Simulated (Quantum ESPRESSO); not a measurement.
# Calculated records

**The (110) face of bcc Mo (7-atom slab): surface electronic structure**

The cell holds 7 atoms: 7 Mo. Its edges and angles: a = 3.147 Å, b = 2.725 Å, c = 27.352 Å, α = 90.0°, β = 90.0°, γ = 54.7°. It derives from Mo. How the cell was made: stoichiometric; both faces alike; layers: 7.; then relaxed. Regions: L1, 1 atom (1 Mo); L2, 1 atom (1 Mo); L3, 1 atom (1 Mo); mid, 1 atom (1 Mo); rest, 3 atoms (3 Mo). Vacuum lies along c.

- method: DFT, PBEsol, plane waves, ultrasoft GBRV pseudopotentials, scalar-relativistic
- program: Quantum ESPRESSO 7.5
- settings of one run: cutoff 544.2 eV, 16×16×1 k-mesh, fd occupations, smearing width 0.05 eV, gbrv-pbesol-1.5, 57 bands, photon energies (21.2, 40.8, 150, 1486.7, 9251.7) eV, gaussian fwhm 0.2 eV, lorentzian fwhm at zero 0.2 eV, lorentzian slope 0.05 eV per eV, sample temperature 77 K, light linear, emission gaussian fwhm 0.5 eV, emission angle 30 deg from the normal, DOS method Gaussian
- work function: 4.66 eV
- states held at the top: -1.24 eV at Γ (48 % on each face)
- Mo 4d centre of the filled part above −10 eV, from the plotted curve, layer 3: -2.87 eV
- Mo 4d centre of the filled part above −10 eV, from the plotted curve, layer 1: -2.39 eV
- Mo 4d centre of the filled part above −10 eV, from the plotted curve, middle: -2.86 eV

The Fermi level of the (110) face of bcc Mo (7-atom slab) lies 4.66 eV below the vacuum. 1 level of weight over 0.3 between −3.0 and 3.0 eV at the labelled points keeps to the outer layers (over 36 % in the top region, under 6 % in the middle), as surface states do (in so thin a slab a quantum-well level with a node in the middle can look the same); it lies at -1.24 eV (Γ).

Wall times in the study that this comes from, which may hold more runs than are used here (PBEsol, Mo, 7 atoms, cutoff 544.2 eV), on shared hosts:

| program | run | k-mesh | hardware | wall time |
| --- | --- | --- | --- | --- |
| Quantum ESPRESSO's pw.x | relaxation of atoms | 14×14×1 | 4 MPI ranks of Intel Xeon Platinum 8488C (Sapphire Rapids) | 21 min |
| Quantum ESPRESSO's pw.x | SCF | 16×16×1 | 4 MPI ranks of Intel Xeon Platinum 8488C (Sapphire Rapids) | 3.6 min |
| Quantum ESPRESSO's pp.x and average.x | post-processing | 16×16×1 | 1 thread of Intel Xeon Platinum 8488C (Sapphire Rapids) | 3.5 s |
| Quantum ESPRESSO's projwfc.x | projections | 16×16×1 | 4 MPI ranks of Intel Xeon Platinum 8488C (Sapphire Rapids) | 4.8 s |
| Quantum ESPRESSO's pw.x | bands at fixed density | – | 4 MPI ranks of Intel Xeon Platinum 8488C (Sapphire Rapids) | 56 s |

Each time is that of one step. Some steps read the files of earlier runs, which need not all be listed here.

[Hosts, paths, dates, database ids (printed as entryN), source tags and the programs' standing remarks are cut or masked in the printed files.]

[Maps of the electrostatic potential energy from the unnamed code leave out the sawtooth potential of an applied field or a dipole correction, so their vacuum need not be flat; work functions include it.]
